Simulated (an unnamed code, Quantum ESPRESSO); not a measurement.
# IrAl(110), 4 layers against a metal electrode: the electrode's level over the Fermi level at a withheld member of a series

How the rows were computed: Quantum ESPRESSO 7.5, PBE, GBRV ultrasoft. The slab is relaxed neutral, then held. ESM with bc3: vacuum below and a metal electrode about 6 Å above the top atoms. Cold smearing of 0.02 Ry. Charges are set per cell from the starting area. The slabs take the lattice constants of the bulk relaxed by the same program. The series steps the charge of the slab (positive: electrons removed).

```
charge of the slab  electrode's level over the Fermi level (eV)
     1 ×10¹³ e/cm²                                        5.815
     2 ×10¹³ e/cm²                                        6.599
     3 ×10¹³ e/cm²                                        7.387
   4.5 ×10¹³ e/cm²                                        8.578
     6 ×10¹³ e/cm²                                        9.778
     7 ×10¹³ e/cm²                                       10.583
```

**Question.** What is the electrode's level over the Fermi level at 8 ×10¹³ e/cm²?

By hand: The rows at 6 ×10¹³ e/cm² and 7 ×10¹³ e/cm² give a slope of (10.583 − (9.778))/(7 − (6)) = 0.805, so a straight line gives 11.388 eV. A parabola through these and the row at 4.5 ×10¹³ e/cm² gives 11.392 eV.

**Check.** 11.390 eV. The line misses by −0.002 and the parabola by +0.002 eV. Both misses are under 5 % of the step from the nearer row.

Caveats: Vacuum fills the gap; ions don't answer the charge; added electrons can spill towards the electrode at the most negative charges. Members without a usable value, or on the other side of zero field or charge, are not listed.

Measured cost of this study's runs, whether or not they are used above (Quantum ESPRESSO's pw.x, SCF, PBE, AlIr, 8 atoms, k-mesh 10×8×1, cutoff 40 Ry): 10 runs, 2.6 to 3.9 min each, on 4 MPI ranks of Intel Xeon Platinum 8488C (Sapphire Rapids), shared host.

[Logs are printed without paths, hosts, clocks, repeated set-up lines and the standing remarks that a program may print on its own settings, such as how far it seeks lower states.]
